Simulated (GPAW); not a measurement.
# TiGe2As4 monolayer: dipole along the normal against field, fitted and tested on a withheld row

System: TiGe2As4 monolayer, 4 As, 2 Ge and 1 Ti in the cell. Cell as run: a = 3.790, b = 3.790, c = 26.107 Å, angles 90.0, 90.0, 120.0°, 7 atoms. From the study “TiGe2As4 monolayer in an electric field”.

Method: GPAW, PAW setups; layer in a repeated cell with vacuum, relaxation of atoms and in-plane cell; induced dipole against applied field (GPAW 26.7.0). Settings shared by all rows: cutoff 400 eV. The runs had no spin polarisation, so a magnetic state, which thin layers of d-metal atoms can have, wasn't tested. The layer's cell and atoms come from the relaxation; spin-orbit coupling and temperature are left out.

Results; the value marked ? is withheld:

| field (V/Å) | dipole along the normal (e·Å) |
| --- | --- |
| -0.2 | -0.1697 |
| -0.1 | -0.0848 |
| -0.05 | -0.0424 |
| 0 | 0.0018 |
| 0.05 | 0.0424 |
| 0.1 | 0.0848 |
| 0.2 | ? |
| 0.3 | 0.2545 |

Fit the rows given and predict the dipole along the normal at field = 0.2 V/Å.

**Law.** In a weak field the induced dipole is proportional to the field, so the points should lie on a straight line whose intercept is the permanent dipole. In symbols, p = c0 + c1 F, with dipole along the normal in e·Å.

**Fit.** Least squares on 7 rows: the means are 0.0142857 for F and 0.0123714 for the value; the sums about the means are Sxx = 0.153571 and Sxy = 0.130253. So c1 = Sxy/Sxx = 0.848158 and c0 = 0.0123714 − c1 × 0.0142857 = 2.5488e-4.

| field (V/Å) | computed | fit | computed − fit |
| --- | --- | --- | --- |
| -0.2 | -0.1697 | -0.16938 | -0.00032 |
| -0.1 | -0.0848 | -0.08456 | -0.00024 |
| -0.05 | -0.0424 | -0.04215 | -0.00025 |
| 0 | 0.0018 | 0.00025 | 0.00155 |
| 0.05 | 0.0424 | 0.04266 | -0.00026 |
| 0.1 | 0.0848 | 0.08507 | -0.00027 |
| 0.3 | 0.2545 | 0.25470 | -0.00020 |

The slope, 0.848 e Å²/V, is the response of the cell; times 14.40 eV Å it is a polarisability volume α of 12.2 Å³. Over the cell's area of 12.44 Å², 4πα/A = 12.3 Å, which in a slab model is d (1 − 1/ε).

**Prediction.** At field = 0.2 V/Å the law predicts 0.16989 e·Å. The computed value is 0.1697 e·Å, 0.00019 below the prediction (0.1 % of it). The row lies between fitted rows, so this is an interpolation. The miss is smaller than the rms residual of the fit, 0.00063.

Wall times in the study that this comes from, which may hold more runs than are used here (GPAW, whole script, PBE, TiGe2As4, 7 atoms, k-mesh 9×9, cutoff 400 eV): 8 runs, 93 s to 6.5 min each, on 1 thread of Arm Neoverse V1, shared host.

[Hosts, paths, dates, database ids (printed as entryN), source tags and the programs' standing remarks are cut or masked in the printed files.]
